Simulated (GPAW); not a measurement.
# O K ELNES/XANES of K3ClO (Pm) from DFT

What does one-electron theory with a core hole give for the O K edge of K3ClO (Pm)?

Main program and level: GPAW 26.7.0; X-ray absorption from dipole matrix elements to empty bands, plane-wave PAW LDA.

### Step 1. The structure

Symmetry: Pm, No. 6, monoclinic system. The conventional cell has a = 5.144 Å, b = 5.137 Å, c = 5.147 Å, α = 90.00°, β = 90.46°, γ = 90.00°. Nearest to K lie 2 O at 2.57 to 2.59 Å and 7 K at 3.46 to 3.69 Å and 4 Cl at 3.54 to 3.74 Å. Nearest to K lie 2 O at 2.57 Å and 4 Cl at 3.52 to 3.79 Å and 8 K at 3.53 to 3.76 Å. Nearest to K lie 2 O at 2.58 Å and 8 K at 3.46 to 3.85 Å and 4 Cl at 3.48 to 3.79 Å. Cl has 12 K at 3.48 to 3.79 Å nearest. O has 6 K at 2.57 to 2.59 Å nearest. Farther neighbours and most contacts between anions are not listed.

Coordinates:

```cif
data_structure
_symmetry_space_group_name_H-M 'P 1'
_symmetry_Int_Tables_number 1
_cell_length_a 5.1439
_cell_length_b 5.1368
_cell_length_c 5.1467
_cell_angle_alpha 90.000
_cell_angle_beta 90.456
_cell_angle_gamma 90.000
_cell_volume 135.99
loop_
_atom_site_label
_atom_site_type_symbol
_atom_site_fract_x
_atom_site_fract_y
_atom_site_fract_z
_atom_site_occupancy
K1 K 0.51601 0.00000 0.02906 1
K2 K 0.00298 0.50000 0.96900 1
K3 K 0.04091 0.00000 0.50022 1
Cl4 Cl 0.49838 0.50000 0.50161 1
O5 O 0.01403 0.00000 0.00011 1
```

### Step 2. The field without a hole

The ground state comes first: it tells whether the system has a gap, which decides how the excited electron is treated.

scf.py reads:

```python
import numpy as np
from ase import Atoms
from ase.parallel import parprint, paropen
from gpaw import GPAW, PW, FermiDirac, Mixer, MixerDif, setup_paths
from gpaw.test import gen
setup_paths.insert(0, '.')
gen('O', name='nch1s', xcname='LDA', corehole=(1, 0, 0), write_xml=True)
from gpaw.mpi import world
world.barrier()

atoms = Atoms('K3ClO',
    cell=[[5.14394718, 0, 0],
     [0, 5.13676547, 0],
     [-0.0409568, 0, 5.14652504]],
    scaled_positions=[[0.51601, 0, 0.02905632],
     [0.00297589, 0.5, 0.96900341],
     [0.04090824, 0, 0.50022143],
     [0.49837712, 0.5, 0.5016102],
     [0.01403075, 0, 0.00010864]],
    pbc=True)
atoms.calc = calc = GPAW(legacy_gpaw=True, mode=PW(500, force_complex_dtype=True), xc='LDA', setups={4: 'nch1s'},
    kpts={'size': (5, 5, 5), 'gamma': True}, occupations=FermiDirac(0.05),
    charge=0, mixer=Mixer(0.1, 5, 50), maxiter=150,
    convergence={'density': 0.0001, 'eigenstates': 1e-6}, txt='scf.txt')
energy = atoms.get_potential_energy() + calc.get_reference_energy()
ef = calc.get_fermi_level()
out = dict(energy=energy, fermi=ef, forces=atoms.get_forces().tolist())
parprint(f'all-electron energy {energy:.4f} eV, Fermi level {ef:.4f} eV')
ev = np.array([[calc.get_eigenvalues(k, s) for k in range(len(calc.get_ibz_k_points()))] for s in range(calc.get_number_of_spins())])
out['homo'], out['lumo'], out['counts'] = ev[ev < ef].max(), ev[ev > ef].min(), sorted(set((ev < ef).sum((0, 2)).tolist()))
out['filled'] = (ev[:, 0] < ef).sum(1).tolist()
import json
with paropen('out.json', 'w') as f:
    json.dump(out, f)
```

Launch:

```bash
$ OMP_NUM_THREADS=1 mpirun -n 4 gpaw python scf.py
```

Numbers of over 12 decimals in the logs are rounded to 6 here.

The log of the run:

```text
Input parameters:
  convergence: {density: 0.0001,
                eigenstates: 1e-06}
  kpts: {gamma: True,
         size: (5, 5, 5)}
  maxiter: 150
  mixer: {backend: pulay,
          beta: 0.1,
          method: separate,
          nmaxold: 5,
          weight: 50}
  mode: {ecut: 500.0,
         force_complex_dtype: True,
         name: pw}
  occupations: {fixmagmom: False,
                name: fermi-dirac,
                width: 0.05}
  setups: {4: nch1s}

Initialize ...

[... PAW data sets ...]

Reference energy: -63569.047658  # eV

Spin-paired calculation

[... convergence settings ...]
Symmetries present (total): 2
  [... symmetry matrices ...]

125 k-points: 5 x 5 x 5 Monkhorst-Pack grid
39 k-points in the irreducible part of the Brillouin zone
       k-points in crystal coordinates                weights
   0:     0.00000000    0.00000000    0.00000000          1/125
   1:     0.00000000    0.00000000    0.20000000          2/125
   2:     0.00000000    0.00000000    0.40000000          2/125
   3:     0.00000000    0.20000000    0.00000000          2/125
   4:     0.00000000    0.20000000    0.20000000          4/125
   5:     0.00000000    0.20000000    0.40000000          4/125
   6:     0.00000000    0.40000000    0.00000000          2/125
   7:     0.00000000    0.40000000    0.20000000          4/125
   8:     0.00000000    0.40000000    0.40000000          4/125
   9:     0.20000000    0.00000000   -0.40000000          2/125
          ...
  38:     0.40000000    0.40000000    0.40000000          4/125

Wave functions: Plane wave expansion
  Cutoff energy: 500.000 eV
  Number of coefficients (min, max): 3419, 3478
  Pulay-stress correction: 0.000000 eV/Ang^3 (de/decut=0.000000)
  Using FFTW library
  Wavefunction extrapolation:
    Improved wavefunction reuse through dual PAW basis

Occupation numbers: Fermi-Dirac:
  width: 0.0500  # eV

Eigensolver
   Davidson(niter=2)

Densities:
  Coarse grid: 27*27*27 grid
  Fine grid: 54*54*54 grid
  Total Charge: 0.000000

Density mixing:
  Method: separate
  Backend: pulay
  Linear mixing parameter: 0.1
  old densities: 5
  Width of damping distribution: 1.1
  Damping of long wavelength oscillations: 50

[... Hamiltonian set-up ...]
Number of atoms: 5
Number of atomic orbitals: 23
Number of bands in calculation: 23
Number of valence electrons: 40
Bands to converge: occupied

... initialized

Initializing position-dependent things.

Density initialized from atomic densities
Creating initial wave functions:
  23 bands from LCAO basis set

         K

               Cl
        K

       O     K

Atomic positions and initial magnetic moments

Positions:
   0 K      2.653138    0.000000    0.149539    ( 0.0000,  0.0000,  0.0000)
   1 K     -0.024379    2.568383    4.987000    ( 0.0000,  0.0000,  0.0000)
   2 K      0.189942    0.000000    2.574402    ( 0.0000,  0.0000,  0.0000)
   3 Cl     2.543081    2.568383    2.581549    ( 0.0000,  0.0000,  0.0000)
   4 O      0.072169    0.000000    0.000559    ( 0.0000,  0.0000,  0.0000)

Unit cell:
           periodic     x           y           z      points  spacing
  1. axis:    yes    5.143947    0.000000    0.000000    27     0.1905
  2. axis:    yes    0.000000    5.136765    0.000000    27     0.1903
  3. axis:    yes   -0.040957    0.000000    5.146525    27     0.1906

  Lengths:   5.143947   5.136765   5.146688
  Angles:   90.000000  90.455959  90.000000

Effective grid spacing dv^(1/3) = 0.1905

iter:   1   -23.232802
iter:   2   -21.127308   -0.94  -1.13
iter:   3   -19.305962   -0.62  -1.21
iter:   4   -19.382927   -1.72  -1.38
iter:   5   -19.009086   -1.30  -1.49
iter:   6   -19.195483   -1.16  -2.03
iter:   7   -19.041613   -1.47  -1.83
iter:   8   -19.015763   -2.59  -2.08
iter:   9   -19.023300   -2.65  -2.85
iter:  10   -19.018233c  -3.58  -2.52
iter:  11   -19.016117c  -3.27  -2.71
iter:  12   -19.015987c  -4.63  -3.34
iter:  13   -19.015989c  -5.64  -3.66
iter:  14   -19.015986c  -5.90  -3.72
iter:  15   -19.015994c  -5.67  -3.94
iter:  16   -19.015983c  -5.98  -3.84
iter:  17   -19.015989c  -5.85  -4.19c
iter:  18   -19.015983c  -6.25c -4.07c

Converged after 18 iterations.

Dipole moment: (-9.604741, 0.000000, 0.210987) |e|*Ang

Energy contributions relative to reference atoms: (reference = -63569.047658)

Kinetic:         -1.512352
Potential:       +5.915767
External:        +0.000000
XC:             -21.455071
Entropy (-ST):   -0.000011
Local:           -1.964322
SIC:             +0.000000
--------------------------
Free energy:    -19.015989
Extrapolated:   -19.015983

Showing only first 2 kpts
 Kpt  Band  Eigenvalues  Occupancy
  0    18      2.63823    1.99989
  0    19      2.63976    1.99989
  0    20      3.49434    0.00139
  0    21      5.54274    0.00000

  1    18      2.59494    1.99996
  1    19      2.59501    1.99996
  1    20      3.97403    0.00000
  1    21      5.78175    0.00000

Fermi level: 3.13072

Gap: 0.855 eV
Transition (v -> c):
  (s=0, k=0, n=19, [0.00, 0.00, 0.00]) -> (s=0, k=0, n=20, [0.00, 0.00, 0.00])
No difference between direct/indirect transitions

Forces in eV/Ang:
  0 K     0.00033    0.00000   -0.01683
  1 K     0.01886    0.00000    0.01715
  2 K    -0.00090    0.00000   -0.00548
  3 Cl   -0.01678    0.00000    0.00463
  4 O    -0.00755    0.00000    0.00038
Scalar-relativistic atomic LDA calculation for O (Oxygen, Z=8)
Core hole in 1s state (1s occupation: 2.0)
300 radial gridpoints.
|------------------------------------------------|
|------------------------------------------------|
[... the atom generator's iteration count ...]

Energy contributions:
-------------------------
Kinetic:      +74.266897
XC:            -7.772280
Potential:   -141.018865
-------------------------
Total:        -74.524248

state      eigenvalue         ekin         rmax
-----------------------------------------------
1s^2.0 :   -18.772897    28.821965        0.130
2s^2.0 :    -0.872866     3.204810        0.874
2p^4.0 :    -0.337925     2.553337        0.813
-----------------------------------------------
(units: Bohr and Hartree)

Generating PAW setup
Kinetic energy of the core from tauc = 57.689706
Cutoffs:
rc(s)=1.300
rc(p)=1.130
rc(d)=1.170
rc(vbar)=1.300
rc(comp)=1.260
rc(nct)=1.300

Kinetic energy of the core states: 57.643930
Charge: 0.0
Core electrons: 2.0
Valence electrons: 6.0
Pseudo-core charge: 0.000776
Shape function alpha=6.299
Pseudo-electron charge 5.666261
state    eigenvalue         norm
--------------------------------
2s(2) :    -0.872866     1.079797
*s    :     0.127134
2p(4) :    -0.337925     0.876472
*p    :     0.662075
*d    :     0.000000
--------------------------------

Diagonalizing with gridspacing h=0.050

state   all-electron     PAW
-------------------------------
2s:      -0.872866    -0.873954
2p:      -0.337925    -0.341740
*d:                    0.050276
*f:                    0.077289
-------------------------------
all-electron energy -63588.0636 eV, Fermi level 3.1307 eV
```

It took 16 s on 4 MPI ranks of Intel Xeon Platinum 8375C at 2.90GHz (Ice Lake), shared host; peak memory 0.21 GiB; 62 s of CPU time.

The mesh shows a gap of 0.85 eV, so the hole is first treated in a charged cell, without the excited electron.

### Step 3. Spectrum without a core hole, O atom 5

This cheap baseline ignores the attraction of the hole: it shows the absorber's empty states as they are in the ground state. The data set with a hole of occupation 0 only carries the core orbital.

The absorber has 3 K at 2.57 Å, 2 K at 2.58 Å and 1 K at 2.59 Å (octahedral, site symmetry m).

xas.py reads:

```python
import numpy as np
from ase import Atoms
from ase.parallel import parprint, paropen
from gpaw import GPAW, PW, FermiDirac, Mixer, MixerDif, setup_paths
from gpaw.test import gen
setup_paths.insert(0, '.')
gen('O', name='nch1s', xcname='LDA', corehole=(1, 0, 0), write_xml=True)
from gpaw.mpi import world
world.barrier()

atoms = Atoms('K3ClO',
    cell=[[5.14394718, 0, 0],
     [0, 5.13676547, 0],
     [-0.0409568, 0, 5.14652504]],
    scaled_positions=[[0.51601, 0, 0.02905632],
     [0.00297589, 0.5, 0.96900341],
     [0.04090824, 0, 0.50022143],
     [0.49837712, 0.5, 0.5016102],
     [0.01403075, 0, 0.00010864]],
    pbc=True)
atoms.calc = calc = GPAW(legacy_gpaw=True, mode=PW(500, force_complex_dtype=True), xc='LDA', setups={4: 'nch1s'},
    kpts={'size': (5, 5, 5), 'gamma': True}, occupations=FermiDirac(0.02),
    charge=0, mixer=Mixer(0.1, 5, 50), maxiter=150,
    convergence={'density': 0.0001, 'eigenstates': 1e-6}, txt='scf.txt')
energy = atoms.get_potential_energy() + calc.get_reference_energy()
ef = calc.get_fermi_level()
out = dict(energy=energy, fermi=ef, forces=atoms.get_forces().tolist())
parprint(f'all-electron energy {energy:.4f} eV, Fermi level {ef:.4f} eV')
ev = np.array([[calc.get_eigenvalues(k, s) for k in range(len(calc.get_ibz_k_points()))] for s in range(calc.get_number_of_spins())])
out['homo'], out['lumo'], out['counts'] = ev[ev < ef].max(), ev[ev > ef].min(), sorted(set((ev < ef).sum((0, 2)).tolist()))
out['filled'] = (ev[:, 0] < ef).sum(1).tolist()

from ase.units import Ha
from gpaw.xas import dipole_matrix_elements
nb = int(calc.get_number_of_electrons() / 2) + 84
top, nb = nb, nb + 8 + nb // 12
nscf = calc.fixed_density(kpts={'size': (3, 3, 3), 'gamma': True}, nbands=nb,
    convergence={'bands': top, 'eigenstates': 5e-3}, maxiter=60, txt='nscf.txt')
cell = atoms.cell.array
ops = [cell.T @ U.T @ np.linalg.inv(cell.T) for U in nscf.wfs.kd.symmetry.op_scc]
filled = [20]  # bands filled in the ground state, by spin
E = np.arange(-25, 34, 0.1)
fwhm = np.interp(E, [4, 25], [0.9, 3.5])
Y, X, zero, highest = 0, 0, 1e9, 1e9
for spin in range(nscf.get_number_of_spins()):
    wfs = nscf.wfs
    mine = wfs.bd.get_slice()  # this rank's bands
    A = dipole_matrix_elements(wfs.setups[4])
    eps = np.zeros((wfs.kd.nibzkpts, nb))
    d = np.zeros((3, A.shape[1], wfs.kd.nibzkpts, nb), complex)
    for kpt in wfs.kpt_u:
        if kpt.s == spin and 4 in kpt.P_ani:
            eps[kpt.k, mine] = kpt.eps_n * Ha
            d[:, :, kpt.k, mine] = (kpt.weight * wfs.nspins / 2) ** 0.5 * np.inner(A, kpt.P_ani[4])
    world.sum(eps)
    world.sum(d)
    T = np.einsum('amkn,bmkn->abkn', d, d.conj()).real
    T = sum(np.einsum('ai,ijkn,bj->abkn', R, T, R) for R in ops) / len(ops)
    empty = np.ones_like(eps, bool) & (np.arange(nb) >= filled[spin])
    zero, highest = min(zero, eps[empty].min()), min(highest, eps[:, top - 1].min())
    lines = [(eps, T, empty)] if spin == 0 else lines + [(eps, T, empty)]
for eps, T, empty in lines:
    f = np.einsum('aakn->akn', T).reshape(3, -1)
    x = eps.ravel() - zero
    w = np.interp(x, E, fwhm) / 2.35482
    g = np.exp(-0.5 * ((E[:, None] - x) / w) ** 2) / (w * (2 * np.pi) ** 0.5)
    Y = Y + (f * empty.ravel()) @ g.T
    X = X + (f * ~empty.ravel()) @ g.T
out.update(E=E.round(2).tolist(), xas=Y.tolist(), xes=X.tolist(), zero=zero, valid=highest - zero, nk=len(eps), nb=nb)
for i in range(0, len(E), 10):
    parprint(f'{E[i]:7.2f}', *(f'{v:10.3e}' for v in Y[:, i]))
import json
with paropen('out.json', 'w') as f:
    json.dump(out, f)
```

Launch:

```bash
$ OMP_NUM_THREADS=1 mpirun -n 4 gpaw python xas.py
```

The log of the run:

```text
Input parameters:
  convergence: {density: 0.0001,
                eigenstates: 1e-06}
  kpts: {gamma: True,
         size: (5, 5, 5)}
  maxiter: 150
  mixer: {backend: pulay,
          beta: 0.1,
          method: separate,
          nmaxold: 5,
          weight: 50}
  mode: {ecut: 500.0,
         force_complex_dtype: True,
         name: pw}
  occupations: {fixmagmom: False,
                name: fermi-dirac,
[...]
*p    :     0.662075
*d    :     0.000000
--------------------------------

Diagonalizing with gridspacing h=0.050

state   all-electron     PAW
-------------------------------
2s:      -0.872866    -0.873954
2p:      -0.337925    -0.341740
*d:                    0.050276
*f:                    0.077289
-------------------------------
all-electron energy -63588.0636 eV, Fermi level 3.1124 eV
[...]
32.00  7.390e-05  7.408e-05  7.326e-05
  33.00  7.090e-05  7.102e-05  6.950e-05
[key lines of the parts left out:]
Converged after 19 iterations.
Dipole moment: (-9.604710, 0.000000, 0.210982) |e|*Ang
Free energy:    -19.015988
Fermi level: 3.11236
```

The job ended after 27 s (4 MPI ranks; peak memory 0.25 GiB).

The O K spectrum, O atom 5, no core hole (energy from the lowest empty level; intensity scaled to a mean of 1 over the first 20 eV; polarised curves are means over the symmetry-equivalent atoms):

```
E (eV)  isotropic  ε ∥ x  ε ∥ y  ε ∥ z
  -2.0       0.00   0.00   0.00   0.00
  -1.5       0.00   0.00   0.00   0.00
  -1.0       0.00   0.00   0.00   0.00
  -0.5       0.00   0.00   0.00   0.00
   0.0       0.00   0.01   0.00   0.00
   0.5       0.07   0.07   0.07   0.07
   1.0       0.25   0.25   0.25   0.24
   1.5       0.34   0.34   0.34   0.34
   2.0       0.50   0.50   0.49   0.50
   2.5       0.52   0.52   0.51   0.53
   3.0       0.88   0.88   0.89   0.88
   3.5       1.35   1.36   1.39   1.32
   4.0       1.09   1.09   1.13   1.06
   4.5       0.99   0.99   1.00   0.99
   5.0       1.12   1.12   1.14   1.09
   5.5       1.62   1.62   1.60   1.63
   6.0       1.71   1.70   1.70   1.73
   6.5       1.09   1.09   1.10   1.08
   7.0       0.70   0.71   0.68   0.72
   7.5       1.15   1.16   1.15   1.15
   8.0       2.15   2.16   2.15   2.13
   8.5       2.63   2.64   2.56   2.68
   9.0       2.12   2.12   2.04   2.20
   9.5       1.56   1.55   1.53   1.58
  10.0       1.36   1.36   1.39   1.34
  10.5       1.22   1.22   1.25   1.20
  11.0       1.03   1.02   1.05   1.02
  11.5       0.94   0.94   0.96   0.93
  12.0       1.03   1.02   1.05   1.01
  12.5       1.16   1.16   1.17   1.15
  13.0       1.20   1.20   1.19   1.21
  13.5       1.10   1.10   1.09   1.11
  14.0       0.92   0.92   0.92   0.93
  14.5       0.77   0.77   0.79   0.76
  15.0       0.70   0.70   0.72   0.68
  15.5       0.70   0.70   0.72   0.69
  16.0       0.74   0.74   0.75   0.73
  16.5       0.77   0.77   0.77   0.77
  17.0       0.76   0.76   0.76   0.76
  17.5       0.71   0.71   0.71   0.71
  18.0       0.65   0.65   0.65   0.65
  18.5       0.60   0.61   0.60   0.61
  19.0       0.61   0.61   0.60   0.61
  19.5       0.66   0.67   0.65   0.67
  20.0       0.76   0.77   0.76   0.77
  20.5       0.88   0.89   0.88   0.88
  21.0       0.99   1.00   0.99   0.99
  21.5       1.07   1.08   1.07   1.07
  22.0       1.11   1.11   1.11   1.11
  22.5       1.11   1.11   1.10   1.12
  23.0       1.06   1.06   1.06   1.07
  23.5       0.99   0.99   0.99   1.01
  24.0       0.92   0.92   0.91   0.93
  24.5       0.87   0.86   0.86   0.87
  25.0       0.84   0.84   0.83   0.84
  25.5       0.83   0.83   0.83   0.83
  26.0       0.84   0.84   0.84   0.84
  26.5       0.85   0.84   0.85   0.84
  27.0       0.85   0.85   0.85   0.84
  27.5       0.84   0.84   0.85   0.84
  28.0       0.84   0.84   0.84   0.83
  28.5       0.83   0.83   0.83   0.83
  29.0       0.83   0.83   0.84   0.83
  29.5       0.84   0.84   0.85   0.84
  30.0       0.86   0.86   0.86   0.86
  30.5       0.88   0.88   0.88   0.88
  31.0       0.90   0.90   0.90   0.90
```

Main maxima below 24 eV (height): 3.5 eV (1.35), 5.8 eV (1.77), 8.5 eV (2.63), 12.9 eV (1.20), 16.7 eV (0.77) and 22.2 eV (1.12). A K edge sees empty p states on the absorber.

The same matrix elements for filled bands give the O K emission of O atom 5 (ground-state approximation; energy from the lowest empty level, largest value 1):

```
E (eV)  emission
-24.00      0.00
-23.25      0.00
-22.50      0.00
-21.75      0.00
-21.00      0.00
-20.25      0.00
-19.50      0.00
-18.75      0.00
-18.00      0.00
-17.25      0.00
-16.50      0.00
-15.75      0.00
-15.00      0.00
-14.25      0.00
-13.50      0.00
-12.75      0.00
-12.00      0.00
-11.25      0.00
-10.50      0.00
 -9.75      0.00
 -9.00      0.00
 -8.25      0.00
 -7.50      0.00
 -6.75      0.00
 -6.00      0.00
 -5.25      0.00
 -4.50      0.00
 -3.75      0.00
 -3.00      0.00
 -2.25      0.22
 -1.50      0.98
 -0.75      0.49
  0.00      0.02
  0.75      0.00
  1.50      0.00
  2.25      0.00
  3.00      0.00
```

Emission maxima: -1.4 eV (1.00).

### Step 4. Reference energy of the supercell

The photon energy needs a difference of total energies, so the cell and mesh of the coming hole run are first run without a hole.

Changes to scf.py since step 2:

```diff
@@ -10,14 +10,19 @@
 
-atoms = Atoms('K3ClO',
-    cell=[[5.14394718, 0, 0],
-     [0, 5.13676547, 0],
-     [-0.0409568, 0, 5.14652504]],
-    scaled_positions=[[0.51601, 0, 0.02905632],
-     [0.00297589, 0.5, 0.96900341],
-     [0.04090824, 0, 0.50022143],
-     [0.49837712, 0.5, 0.5016102],
-     [0.01403075, 0, 0.00010864]],
+atoms = Atoms('K6Cl2O2',
+    cell=[[5.10299038, 0, 5.14652504],
+     [-5.14394718, 5.13676547, 0],
+     [-5.14394718, -5.13676547, 0]],
+    scaled_positions=[[0.02905632, 0.75652316, 0.75652316],
+     [0.02905632, 0.25652316, 0.25652316],
+     [0.96900341, 0.73301376, 0.23301376],
+     [0.96900341, 0.23301376, 0.73301376],
+     [0.50022143, 0.22965659, 0.22965659],
+     [0.50022143, 0.7296566, 0.7296566],
+     [0.5016102, 0.25161654, 0.75161654],
+     [0.5016102, 0.75161654, 0.25161654],
+     [0.00010864, 0.99303895, 0.99303895],
+     [0.00010864, 0.49303895, 0.49303895]],
     pbc=True)
-atoms.calc = calc = GPAW(legacy_gpaw=True, mode=PW(500, force_complex_dtype=True), xc='LDA', setups={4: 'nch1s'},
-    kpts={'size': (5, 5, 5), 'gamma': True}, occupations=FermiDirac(0.05),
+atoms.calc = calc = GPAW(legacy_gpaw=True, mode=PW(500, force_complex_dtype=True), xc='LDA', setups={8: 'nch1s'},
+    kpts={'size': (3, 2, 2), 'gamma': True}, occupations=FermiDirac(0.02),
     charge=0, mixer=Mixer(0.1, 5, 50), maxiter=150,
```

Launch:

```bash
$ OMP_NUM_THREADS=1 mpirun -n 4 gpaw python scf.py
```

The log of the run:

```text
Input parameters:
  convergence: {density: 0.0001,
                eigenstates: 1e-06}
  kpts: {gamma: True,
         size: (3, 2, 2)}
  maxiter: 150
  mixer: {backend: pulay,
          beta: 0.1,
          method: separate,
          nmaxold: 5,
          weight: 50}
  mode: {ecut: 500.0,
         force_complex_dtype: True,
         name: pw}
  occupations: {fixmagmom: False,
                name: fermi-dirac,
[...]
2s(2) :    -0.872866     1.079797
*s    :     0.127134
2p(4) :    -0.337925     0.876472
*p    :     0.662075
*d    :     0.000000
--------------------------------

Diagonalizing with gridspacing h=0.050

state   all-electron     PAW
-------------------------------
2s:      -0.872866    -0.873954
2p:      -0.337925    -0.341740
*d:                    0.050276
*f:                    0.077289
-------------------------------
all-electron energy -127176.1228 eV, Fermi level 3.0849 eV
[key lines of the parts left out:]
Converged after 17 iterations.
Dipole moment: (-2.597363, -0.000000, 0.421981) |e|*Ang
Free energy:    -38.027458
Fermi level: 3.08487
```

It took 17 s on 4 MPI ranks; peak memory 0.25 GiB; 68 s of CPU time.

Reference energy: -127176.123 eV with the cores included.

(Continued in part 2 of 3.)

[Banner, clock and machine lines of the logs are left out without a mark of their own.]

[Logs are printed without paths, hosts, clocks, repeated set-up lines and the standing remarks that a program may print on its own settings, such as how far it seeks lower states.]

[Hosts, paths, dates, database ids (printed as entryN), source tags and the programs' standing remarks are cut or masked in the printed files.]

[Lists of maxima count a maximum above −3 eV only where it reaches 4 % of the highest in the window and stands out from its surroundings by 2 % of it (1.5 % where it reaches 55 %); shoulders and weaker maxima are passed over, and of the rest the first, up to two pre-edge ones and the few strongest are named.]
